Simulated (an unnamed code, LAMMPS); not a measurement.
# Elastic response of glassy 59SiO2-21CaO-14ZnO-7Cr2O3 (mol %) (81 atoms), part 4 of 4

Aim: relax glassy 59SiO2-21CaO-14ZnO-7Cr2O3 (mol %) (81 atoms), then change its volume to read the bulk modulus from the stress.

unnamed code; Kohn-Sham DFT, PBE, PAW (set soft_2), plane waves.

The cell: 17 Si, 6 Ca, 4 Zn, 4 Cr and 50 O. The quench rate of 20 K/ps far exceeds what a furnace or splat quench reaches. The starting topology of bonds comes from the classical model. Without a Hubbard term or exact exchange, open shells on Cr are likely too delocalised. Sampling is at Γ alone.

So far. Step 7 (Volume -6 %): The relaxation converged after 12 steps, 1.20 eV below its start, with a largest force component of 0.021 eV/Å. Step 7 (Volume -6 %): Volume -6 %: the energy stands 0.867 eV above that of the reference, at a pressure of 4.38 GPa.

### Step 8. Volume +6 %

The relaxed cell is scaled to another volume.

Contents of input.yaml:

```yaml
crystal:
  lattice:
    - [10.73632, -0.15776, -0.00638]
    - [-0.15776, 10.26598, 0.1474]
    - [-0.00638, 0.1474, 10.41393]
  atoms:
    [... the 81 atom lines of step 4 ...]
magnetization:
  spin_polarized: true
kpoints:
  mp_grid: { grid: [1, 1, 1] }
hamiltonian:
  xc: pbe
scf:
  occupations: { method: gaussian, width: 0.025 }
  lower_state_search: "off"
output:
  forces: true
  eigenvalues: true
  stress: true
relax:
  f_tol: 0.05
  max_steps: 70
```

Command:

```sh
> dft run input.yaml --threads 4 --pin off --max-ram 8192MiB --backend cpu --events-out ev --progress --plain --runs-dir out
```

Numbers of over 12 decimals in the logs are rounded to 6 here.

The log of the run:

```text
[...]
Crystal: 81 atoms, lattice volume = 1147.319 Å³
Basis set: ecut = 420 eV, 22383 PW (Γ), exchange–correlation on 144×144×144 points (8 copies of the dense FFT grid, shifted against one another)
Bands: 353, of which v1, the nominal top of the filled ones, is band 266 counted from 1 (265 counted from 0)
Symmetry: 1 space group operations
[...]
k-points: 1
[...]
Starting moments: Σ|m| = 12 μB on 4 of 81 sites
[...]
SCF iter   1: F=—  HF=-76988.764625 eV  |F-HF|=—  |Δ(HF+E_count)|=         —  Δρ=5.75e-2 (↑5.24e-2 ↓5.75e-2)  dr2=2.25e2  dr2_m=3.27e0  M=2.001 μB ∫|m|=13.213 μB  β_m=0.30  ethr=3.10e-3  ⟨swp⟩=9.0  Hψ=3350  notcnv=0  defer=90
[...]
SCF iter   5: F=—  HF=-76954.977176 eV  |F-HF|=—  |Δ(HF+E_count)|=    2.47e1  Δρ=6.49e-2 (↑6.49e-2 ↓4.20e-2)  dr2=2.01e2  dr2_m=6.67e0  M=2.000 μB ∫|m|=9.553 μB  β_m=0.20  ethr=3.10e-3  ⟨swp⟩=4.0  Hψ=1922  notcnv=0  defer=156
[...]
SCF iter  21: F=—  HF=-76946.028685 eV  |F-HF|=—  |Δ(HF+E_count)|=   8.28e-5  Δρ=5.15e-5 (↑5.15e-5 ↓5.15e-5)  dr2=1.02e-4  dr2_m=7.15e-6  M=6.000 μB ∫|m|=12.477 μB  β_m=0.62  ethr=1.21e-7  ⟨swp⟩=2.0  Hψ=1078  notcnv=0  defer=157
SCF iter  22: F=-76946.028655 eV  HF=-76946.028675 eV  |F-HF|=2.00e-5  |Δ(HF+E_count)|=   9.89e-6  Δρ=3.06e-5 (↑3.06e-5 ↓1.73e-5)  dr2=2.61e-5  dr2_m=2.27e-6  M=6.000 μB ∫|m|=12.477 μB  ethr=1.17e-8  ⟨swp⟩=13.5  Hψ=4526  notcnv=0
SCF 1 converged in 22 iterations: F = -76946.028655 eV  dr2 = 2.61e-5
[...]
relax step   1: F+E_penalty+E_count = -76946.02865521 eV  Δ(F+E_penalty+E_count) = +0.000e0 eV  max|allowed force component| = 8.499e-1 eV/Å  Δτ_max = 0.0000 Å  (22 SCF iters, dr2 threshold 6.25e-5 eV, accepted)
[... from here on, the SCF cycles and remarks between the steps are left out ...]
relax step   2: F+E_penalty+E_count = -76946.58594062 eV  Δ(F+E_penalty+E_count) = -5.573e-1 eV  max|allowed force component| = 4.767e-1 eV/Å  Δτ_max = 0.0742 Å  (7 SCF iters, dr2 threshold 4.51e-5 eV, accepted)
relax step   3: F+E_penalty+E_count = -76946.87993991 eV  Δ(F+E_penalty+E_count) = -2.940e-1 eV  max|allowed force component| = 2.779e-1 eV/Å  Δτ_max = 0.0913 Å  (9 SCF iters, dr2 threshold 1.42e-5 eV, accepted)
relax step   4: F+E_penalty+E_count = -76946.91730611 eV  Δ(F+E_penalty+E_count) = -3.737e-2 eV  max|allowed force component| = 4.035e-1 eV/Å  Δτ_max = 0.2000 Å  (8 SCF iters, dr2 threshold 2.43e-5 eV, accepted)
relax step   5: F+E_penalty+E_count = -76946.96839109 eV  Δ(F+E_penalty+E_count) = -5.108e-2 eV  max|allowed force component| = 1.495e-1 eV/Å  Δτ_max = 0.0563 Å  (6 SCF iters, dr2 threshold 5.53e-5 eV, accepted)
relax step   6: F+E_penalty+E_count = -76946.97275333 eV  Δ(F+E_penalty+E_count) = -4.362e-3 eV  max|allowed force component| = 2.234e-1 eV/Å  Δτ_max = 0.1594 Å  (9 SCF iters, dr2 threshold 3.07e-6 eV, accepted)
relax step   7: F+E_penalty+E_count = -76946.99519615 eV  Δ(F+E_penalty+E_count) = -2.244e-2 eV  max|allowed force component| = 5.391e-2 eV/Å  Δτ_max = 0.0397 Å  (9 SCF iters, dr2 threshold 6.85e-6 eV, accepted)
relax step   8: F+E_penalty+E_count = -76946.99309614 eV  Δ(F+E_penalty+E_count) = +2.100e-3 eV  max|allowed force component| = 8.741e-2 eV/Å  Δτ_max = 0.0425 Å  (10 SCF iters, rejected (line search))
relax step   9: F+E_penalty+E_count = -76946.99913655 eV  Δ(F+E_penalty+E_count) = -3.940e-3 eV  max|allowed force component| = 3.376e-2 eV/Å  Δτ_max = 0.0207 Å  (12 SCF iters, accepted)
relax step  10: F+E_penalty+E_count = -76947.00229129 eV  Δ(F+E_penalty+E_count) = -3.155e-3 eV  max|allowed force component| = 4.418e-2 eV/Å  Δτ_max = 0.0538 Å  (10 SCF iters, accepted)
SCF converged after 10 iterations
Magnetization: 6.0000 μB (269.0000 up, 263.0000 down)
Absolute magnetization: 12.4145 μB (∫|ρ↑−ρ↓|, with the PAW one-centre terms)
[...]
Per-site moments (μB) at R_I (Å): [(0.000793548, 0.658663), (0.000578536, 0.667830), (0.00125464, 0.675805), (0.00276691, 0.676468), (-0.000117452, 0.668825), [...]
Free energy (F): -76947.002291 eV
[...]
Internal energy: -76947.002291 eV  (E = F + TS)
E sigma→0 (E₀):  -76947.002291 eV
Fermi energy:    6.117892 eV
[...]
Σ components = -76947.002291   (vs F -76947.002291, Δ=0.00e0)
--- Forces (eV/Å), atoms counted from 1 ---
  atom   1  Si     0.00729975     0.01706093     0.01717512
  atom   2  Si    -0.00446133    -0.01263996     0.00239664
  atom   3  Si    -0.00253662     0.02487153    -0.00275817
  atom   4  Si    -0.00929550     0.00886423    -0.00422982
[...]
atom  81  O      0.01790232     0.00139923    -0.01996272
  max |Σ_I F_I| component: 1.68e-4 eV/Å
--- Stress (GPa, compression-positive) ---
       -3.067258       0.041207       0.177803
        0.041209      -3.066097       0.500070
        0.177811       0.500069      -2.876872
  P = ⅓ Tr σ = -3.0034 GPa (-30.034 kbar)
--- Band table (eV) ---
[...]
--- Relaxed structure (10 steps of the walk, 9 accepted, 0 SCFs on fresh bases) ---
  F+E_penalty+E_count = -76947.00229129 eV   max|allowed force component| = 4.418e-2 eV/Å
  atoms:
    - { symbol: Si, position: [0.251522, 0.132326, 0.997047] }
    - { symbol: Si, position: [0.867975, 0.546174, 0.972936] }
    - { symbol: Si, position: [0.463897, 0.131941, 0.341634] }
    - { symbol: Si, position: [0.164176, 0.580357, 0.039594] }
[...]
- { symbol: O, position: [0.415200, 0.906272, 0.751713] }
```

Wall time 3.6 min (4 threads of AMD EPYC 7R13 (Zen 3), shared host); peak memory 2.6 GiB.

The relaxation converged after 10 steps, 0.974 eV below its start, with a largest force component of 0.044 eV/Å.

Volume +6 %: the energy stands 0.709 eV above that of the reference, at a pressure of -3.00 GPa.

### Step 9. Volume -10 %

The relaxed cell is scaled to another volume.

input.yaml, the sections that differ from step 8:

```yaml
crystal:
  lattice:
    - [10.16641, -0.14939, -0.00604]
    - [-0.14939, 9.72104, 0.13957]
    - [-0.00604, 0.13957, 9.86113]
  atoms:
    [... the 81 atom lines of step 4 ...]
# magnetization, kpoints, hamiltonian, scf, output, relax: as in step 8
```

The log of the run:

```text
[...]
Crystal: 81 atoms, lattice volume = 974.138 Å³
Basis set: ecut = 420 eV, 19025 PW (Γ), exchange–correlation on 144×144×144 points (8 copies of the dense FFT grid, shifted against one another)
Bands: 353, of which v1, the nominal top of the filled ones, is band 266 counted from 1 (265 counted from 0)
Symmetry: 1 space group operations
[...]
k-points: 1
[...]
Starting moments: Σ|m| = 12 μB on 4 of 81 sites
[...]
SCF iter   1: F=—  HF=-76991.574255 eV  |F-HF|=—  |Δ(HF+E_count)|=         —  Δρ=6.36e-2 (↑6.36e-2 ↓5.90e-2)  dr2=2.01e2  dr2_m=2.71e0  M=3.964 μB ∫|m|=11.048 μB  β_m=0.30  ethr=3.10e-3  ⟨swp⟩=8.0  Hψ=3344  notcnv=0  defer=91
[...]
SCF iter   6: F=—  HF=-76944.228758 eV  |F-HF|=—  |Δ(HF+E_count)|=    3.82e0  Δρ=1.99e-2 (↑1.61e-2 ↓1.99e-2)  dr2=1.51e1  dr2_m=1.12e0  M=6.000 μB ∫|m|=11.861 μB  β_m=0.23  ethr=3.10e-3  ⟨swp⟩=3.0  Hψ=1380  notcnv=0  defer=154
[...]
SCF iter  13: F=—  HF=-76941.591568 eV  |F-HF|=—  |Δ(HF+E_count)|=   1.87e-2  Δρ=4.11e-3 (↑4.11e-3 ↓1.12e-3)  dr2=3.43e-1  dr2_m=3.60e-2  M=6.000 μB ∫|m|=12.118 μB  β_m=0.83  ethr=1.15e-4  ⟨swp⟩=3.0  Hψ=1107  notcnv=0  defer=155
[...]
SCF iter  19: F=-76941.532251 eV  HF=-76941.532252 eV  |F-HF|=1.42e-6  |Δ(HF+E_count)|=   3.89e-5  Δρ=3.03e-5 (↑3.03e-5 ↓2.91e-5)  dr2=4.04e-5  dr2_m=7.14e-7  M=6.000 μB ∫|m|=12.124 μB  ethr=1.17e-8  ⟨swp⟩=14.0  Hψ=4164  notcnv=0
SCF 1 converged in 19 iterations: F = -76941.532251 eV  dr2 = 4.04e-5
[...]
relax step   1: F+E_penalty+E_count = -76941.53225073 eV  Δ(F+E_penalty+E_count) = +0.000e0 eV  max|allowed force component| = 1.904e0 eV/Å  Δτ_max = 0.0000 Å  (19 SCF iters, dr2 threshold 6.25e-5 eV, accepted)
[... from here on, the SCF cycles and remarks between the steps are left out ...]
relax step   2: F+E_penalty+E_count = -76943.47682758 eV  Δ(F+E_penalty+E_count) = -1.945e0 eV  max|allowed force component| = 1.068e0 eV/Å  Δτ_max = 0.1011 Å  (7 SCF iters, dr2 threshold 1.00e-4 eV, accepted)
relax step   3: F+E_penalty+E_count = -76944.65021054 eV  Δ(F+E_penalty+E_count) = -1.173e0 eV  max|allowed force component| = 4.366e-1 eV/Å  Δτ_max = 0.1632 Å  (8 SCF iters, dr2 threshold 7.13e-5 eV, accepted)
relax step   4: F+E_penalty+E_count = -76944.83891336 eV  Δ(F+E_penalty+E_count) = -1.887e-1 eV  max|allowed force component| = 1.162e0 eV/Å  Δτ_max = 0.2000 Å  (9 SCF iters, dr2 threshold 3.19e-5 eV, accepted)
relax step   5: F+E_penalty+E_count = -76945.05709834 eV  Δ(F+E_penalty+E_count) = -2.182e-1 eV  max|allowed force component| = 4.141e-1 eV/Å  Δτ_max = 0.1520 Å  (8 SCF iters, dr2 threshold 1.00e-4 eV, accepted)
relax step   6: F+E_penalty+E_count = -76944.99895797 eV  Δ(F+E_penalty+E_count) = +5.814e-2 eV  max|allowed force component| = 5.566e-1 eV/Å  Δτ_max = 0.2000 Å  (8 SCF iters, dr2 threshold 2.18e-5 eV, rejected (line search))
relax step   7: F+E_penalty+E_count = -76945.17076340 eV  Δ(F+E_penalty+E_count) = -1.137e-1 eV  max|allowed force component| = 2.588e-1 eV/Å  Δτ_max = 0.1000 Å  (12 SCF iters, accepted)
relax step   8: F+E_penalty+E_count = -76945.17452780 eV  Δ(F+E_penalty+E_count) = -3.764e-3 eV  max|allowed force component| = 3.575e-1 eV/Å  Δτ_max = 0.1000 Å  (8 SCF iters, dr2 threshold 8.51e-6 eV, accepted)
relax step   9: F+E_penalty+E_count = -76945.16185988 eV  Δ(F+E_penalty+E_count) = +1.267e-2 eV  max|allowed force component| = 1.729e-1 eV/Å  Δτ_max = 0.1500 Å  (7 SCF iters, dr2 threshold 4.99e-5 eV, rejected (line search))
relax step  10: F+E_penalty+E_count = -76945.20938158 eV  Δ(F+E_penalty+E_count) = -3.485e-2 eV  max|allowed force component| = 6.493e-2 eV/Å  Δτ_max = 0.0519 Å  (11 SCF iters, accepted)
relax step  11: F+E_penalty+E_count = -76945.20246419 eV  Δ(F+E_penalty+E_count) = +6.917e-3 eV  max|allowed force component| = 9.807e-2 eV/Å  Δτ_max = 0.0750 Å  (10 SCF iters, rejected (line search))
relax step  12: F+E_penalty+E_count = -76945.21170501 eV  Δ(F+E_penalty+E_count) = -2.323e-3 eV  max|allowed force component| = 3.671e-2 eV/Å  Δτ_max = 0.0236 Å  (10 SCF iters, accepted)
SCF converged after 10 iterations
Magnetization: 6.0000 μB (269.0000 up, 263.0000 down)
Absolute magnetization: 12.2905 μB (∫|ρ↑−ρ↓|, with the PAW one-centre terms)
[...]
Per-site moments (μB) at R_I (Å): [(0.00149635, 0.648432), (0.000674694, 0.658855), (0.000541582, 0.666938), (0.00299876, 0.669891), (0.000156569, 0.659777), [...]
Free energy (F): -76945.211705 eV
[...]
Internal energy: -76945.211705 eV  (E = F + TS)
E sigma→0 (E₀):  -76945.211705 eV
Fermi energy:    8.288445 eV
[...]
Σ components = -76945.211705   (vs F -76945.211705, Δ=0.00e0)
--- Forces (eV/Å), atoms counted from 1 ---
  atom   1  Si    -0.00212345     0.00251040    -0.00438129
  atom   2  Si    -0.00139410    -0.00296551    -0.00856414
  atom   3  Si    -0.00130523    -0.01313873    -0.00231896
  atom   4  Si    -0.01791087     0.00022767     0.00956476
[...]
atom  81  O      0.00072149     0.00419685     0.00714618
  max |Σ_I F_I| component: 9.67e-5 eV/Å
--- Stress (GPa, compression-positive) ---
        7.507565       0.595344       0.168843
        0.595342       8.324487      -0.720296
        0.168842      -0.720303       7.074922
  P = ⅓ Tr σ = 7.6357 GPa (76.357 kbar)
--- Band table (eV) ---
[...]
--- Relaxed structure (12 steps of the walk, 9 accepted, 0 SCFs on fresh bases) ---
  F+E_penalty+E_count = -76945.21170501 eV   max|allowed force component| = 3.671e-2 eV/Å
  atoms:
    - { symbol: Si, position: [0.258866, 0.145128, 0.995727] }
    - { symbol: Si, position: [0.856111, 0.555987, 0.973317] }
    - { symbol: Si, position: [0.455824, 0.137290, 0.329171] }
    - { symbol: Si, position: [0.169297, 0.589541, 0.037706] }
[...]
- { symbol: O, position: [0.434980, 0.880195, 0.741348] }
```

Run time: 3.6 min. Hardware: 4 threads; peak memory 2.3 GiB; 14 min of CPU time.

The relaxation converged after 12 steps, 3.68 eV below its start, with a largest force component of 0.037 eV/Å.

Volume -10 %: the energy stands 2.50 eV above that of the reference, at a pressure of 7.64 GPa.

### Step 10. Pressure against volume

Atoms are relaxed at each volume, in the scaled cell.

```csv
volume change (%),volume (Å³/atom),energy change (meV/atom),pressure (GPa),largest move on relaxing (Å),bonds,gap (eV)
-10,12.026,30.86,7.64,0.43,139,0.488
-6,12.561,10.70,4.38,0.21,138,0.408
-3,12.962,2.66,2.12,0.09,136,0.394
+0,13.363,0.00,0.01,-,136,0.441
+3,13.764,2.50,-1.86,0.11,135,0.519
+6,14.164,8.75,-3.00,0.40,132,0.644
```

### Step 11. Findings

The bulk modulus, from the slope of pressure against ln V over the three points nearest the relaxed volume, is 66.3 GPa; a quadratic over all points gives a pressure derivative of about 3.5. The count of bonds runs from 132 to 139 over the series, so at some points contacts cross the cutoffs. The gap goes from 0.488 eV at the smallest volume to 0.644 eV at the largest, not monotonically (lowest 0.394, highest 0.644 eV), on the run's k-points.

Caveats: Strains are finite and relaxations stop at the force tolerance of the input, which can leave moduli too stiff; they are those of a static cell at zero temperature. Volumes are changed with the cell's shape held, so in an anisotropic solid the modulus lies over the one under free hydrostatic load. The program notes that the SCF threshold of the relaxations is loose for the stress. In the spin-polarised runs the search for a state of lower energy was switched off. The run was spin polarised, started with 3 moments up and 1 down in a pattern of our own, ending at 6.0 μB in the cell; that starting order needn't be the real material's, and it bears on forces, charges and levels. With open d shells in the cell, the gap can be one between d levels of these ions, not the gap of the host.

The DFT runs together took 28 min of wall time.

[Logs are printed without paths, hosts, clocks, repeated set-up lines and the standing remarks that a program may print on its own settings, such as how far it seeks lower states.]

[Hosts, paths, dates, database ids (printed as entryN), source tags and the programs' standing remarks are cut or masked in the printed files.]
